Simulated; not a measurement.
# 4-layer 1T-CdCl2 (AA) in a perpendicular field, part 3 of 3

What dipole does a perpendicular field induce in the 4-layer 1T-CdCl2 (AA), and does the gap follow? A positive field points along +c.

Plane-wave DFT, PBE-D3(BJ), built-in PAW.

So far, gap on the k-mesh (eV): step 2 (relaxing the slab) 3.64; step 3 (band structure, smearing width 0.02585 eV, field 0) 3.64; step 4 (band structure, smearing width 0.02585 eV, field 0.1 V/Å) 3.26; step 5 (band structure, smearing width 0.02585 eV, field -0.1 V/Å) 3.26; step 6 (band structure, smearing width 0.02585 eV, field 0.2 V/Å) 2.74.

### Step 7. Single point, field 0.3 V/Å

input.yaml reads:

```yaml
crystal:
  lattice:
    - [3.8531233717, 0.0, 0.0]
    - [-1.9265616859, 3.3369027238, 0.0]
    - [0.0, 0.0, 38.4780702289]
  atoms:
    - { symbol: Cl, position: [0.6666666667, 0.3333333333, 0.2338994639] }
    - { symbol: Cd, position: [0.0, 0.0, 0.2716633261] }
    - { symbol: Cl, position: [0.3333333333, 0.6666666667, 0.3092101034] }
    - { symbol: Cl, position: [0.6666666667, 0.3333333333, 0.3863692972] }
    - { symbol: Cd, position: [0.0, 0.0, 0.4239128877] }
    - { symbol: Cl, position: [0.3333333333, 0.6666666667, 0.461454596] }
    - { symbol: Cl, position: [0.6666666667, 0.3333333333, 0.538545404] }
    - { symbol: Cd, position: [0.0, 0.0, 0.5760871123] }
    - { symbol: Cl, position: [0.3333333333, 0.6666666667, 0.6136307028] }
    - { symbol: Cl, position: [0.6666666667, 0.3333333333, 0.6907898966] }
    - { symbol: Cd, position: [0.0, 0.0, 0.7283366739] }
    - { symbol: Cl, position: [0.3333333333, 0.6666666667, 0.7661005361] }
kpoints:
  mp_grid: { grid: [12, 12, 1] }
  band_path:
    path: [[0, 0, 0], [0.5, 0, 0], [0.33333333, 0.33333333, 0], [0, 0, 0]]
    npoints: 16
hamiltonian:
  xc: pbe
  dispersion: d3bj
scf:
  occupations: { method: fermi_dirac, width: 0.02585 }
  convergence: { dr2_threshold: 1.0e-10 }
efield:
  axis: 3
  dipole_correction: true
  ramp_position: 0.9649
  ramp_width: 0.0703
  amplitude: 0.3
output:
  write_potential: true
  write_density: true
  volumetric_format: npy
```

Run with:

```sh
dft run input.yaml --threads 4 --pin off --max-ram 8192MiB --backend cpu --events-out ev --progress --plain --runs-dir out
```

Numbers of over 12 decimals in the logs are rounded to 6 here.

The program printed:

```text
[...]
Crystal: 12 atoms, lattice volume = 494.732 Å³
Basis set: ecut = 420 eV, 9741 PW (Γ)
Bands: 82, of which v1, the nominal top of the filled ones, is band 68 counted from 1 (67 counted from 0)
Symmetry: 6 space group operations
k-points: 19 of 144 (time reversal used)
[...]
k-point 0: bands = [... 64 lower, -0.5706, -0.5355, -0.0177, -0.0177, 2.1735, 2.8963, 3.4939, 4.1286, ... 10 higher]
  k-point 1: bands = [... 64 lower, -0.6003, -0.4893, -0.1641, -0.0276, 2.3754, 3.0714, 3.6602, 4.2734, ... 10 higher]
  k-point 2: bands = [... 64 lower, -0.6400, -0.5593, -0.3664, -0.0479, 2.8152, 3.4462, 4.0240, 4.6058, ... 10 higher]
  k-point 18: bands = [... 64 lower, -0.9184, -0.8606, -0.3048, -0.2355, 3.5795, 4.1663, 4.7426, 5.3380, ... 10 higher]
[key lines of the parts left out:]
SCF converged after 12 iterations
Free energy (F): -41669.638486 eV
Fermi energy:    1.109072 eV
Dipole field:    D = 0.123244 V/Å  (p = 0.336956 e·Å, saw-weighted, corrected)
```

Wall time 94 s (4 threads of Intel Xeon at 2.50GHz (Skylake/Cascade Lake), shared host); peak memory 1.8 GiB; 6 min of CPU time.

The dipole is 0.337 e·Å, and the gap 2.191 eV.

### Step 8. Response, atoms held

This step: plane-wave DFT, PBE-D3(BJ), built-in PAW; response to a field along the normal, atoms held.

The dipoles give the slope, and the difference of two potentials shows where the field is screened.

Numbers from this step:

| Item | Value |
| --- | --- |
| equivalent conductor thickness p/(ε₀AE) | 15.80 Å |
| distance between the outer atoms | 20.48 Å |

The dipole of the cell by applied field:

```tsv
applied field (V/Å)	dipole of the cell (e·Å)
-0.100	-0.112
0.000	-3.9e-6
0.100	0.112
0.200	0.225
0.300	0.337
```

Local field over the applied field, running mean. From the potentials at -0.1 and 0.1 V/Å; running mean over 2.8 Å. The local field over applied field by z:

z (Å), local field over applied field and a bar from the least value:
```
        5      0.998 ##############################
        6      0.982 #############################
        7      0.862 #########################
        8      0.589 ###############
        9      0.329 #####
       10      0.203 
       11      0.210 #
       12      0.335 #####
       13      0.465 ##########
       14      0.446 #########
       15      0.297 ####
       16      0.198 
       17      0.220 #
       18      0.359 ######
       19      0.471 ##########
       20      0.430 #########
       21      0.275 ###
       22      0.195 
       23      0.233 #
       24      0.382 #######
       25      0.475 ##########
       26      0.411 ########
       27      0.256 ##
       28      0.193 
       29      0.249 ##
       30      0.453 ##########
       31      0.741 ####################
       32      0.947 ############################
       33      0.995 ##############################
       34      1.000 ##############################
```

The induced electron density oscillates, so the rows of the table below give means over windows of 2.85 Å about each position, cut where the curve ends. Its maxima inside the range that stand out by 2 % of the span (Å: e/Å³ per V/Å): 8.1: 0.00348, 11.0: 7.9e-4, 14.1: 0.00305, 16.8: 7.7e-4, 20.0: 0.00305, 22.7: 7.7e-4, 25.8: 0.00304, 28.6: 8.3e-4. Its minima: 9.8: -8.3e-4, 12.7: -0.00304, 15.8: -7.7e-4, 18.5: -0.00305, 21.7: -7.7e-4, 24.4: -0.00305, 27.5: -7.9e-4, 30.4: -0.00348.

Electrons, planar mean, per unit field. Induced electron density against z; means over each step:

z (Å), induced electron density (e/Å³ per V/Å) and a bar from the least value:
```
     5.56    0.00009 ################
     8.41    0.00149 ##############################
    11.26   -0.00057 #########
    14.11    0.00061 #####################
    16.96   -0.00044 ##########
    19.81    0.00046 ####################
    22.66   -0.00032 ###########
    25.51    0.00032 ##################
    28.36   -0.00019 #############
    31.21   -0.00143 
    34.06   -0.00001 ###############
```

The smaller of the gaps on the path and on the k-mesh, counted as 0 under 0.03 eV; in a wide-gap layer a fall can come from a state in the tilted vacuum. Table of gap by applied field:

```tsv
applied field (V/Å)	gap (eV)
-0.100	3.26
0.000	3.64
0.100	3.26
0.200	2.74
0.300	2.19
```

By hand: between -0.1 and 0.1 V/Å the dipole changes by 0.2245 e·Å, a slope of 1.123 e·Å²/V. A perfect conductor of thickness t has p = ε₀AEt, so t = 180.95 × 1.123 / 12.857 = 15.80 Å (e/ε₀ = 180.95 V·Å, A in Å²).

The induced dipole is that of a conductor 15.80 Å thick.

### Step 9. What came out

* gap without field: 3.64 eV
* ionisation energy, upper face: 7.98 eV
* electron affinity, upper face: 4.34 eV
* equivalent conductor thickness, atoms held: 15.8 Å

In words: The induced dipole equals that of a perfect conductor 15.80 Å thick, while the outer atoms lie 20.48 Å apart; an out-of-plane ε follows only once a thickness t is chosen, by 1 − 1/ε = 15.80 Å / t. The gap goes from 3.64 eV to 2.19 eV at 0.3 V/Å. In a field the lowest empty level of a wide-gap layer can be a state in the vacuum, whose place depends on the cell. With the field reversed the gap is 3.26 eV at -0.1 V/Å. Semilocal functionals give gaps that are too small, and excitons are not included. Atoms moved by up to 2.0 Å in the relaxation, so the end structure is to be read from its coordinates and not from the name. Spin-orbit coupling is left out, which matters for the bands of elements this heavy.

[Logs are printed without paths, hosts, clocks, repeated set-up lines and the standing remarks that a program may print on its own settings, such as how far it seeks lower states.]

[Hosts, paths, dates, database ids (printed as entryN), source tags and the programs' standing remarks are cut or masked in the printed files.]

[Maps of the electrostatic potential energy from the program leave out the sawtooth potential of an applied field or a dipole correction, so their vacuum need not be flat; planar profiles and work functions include it.]
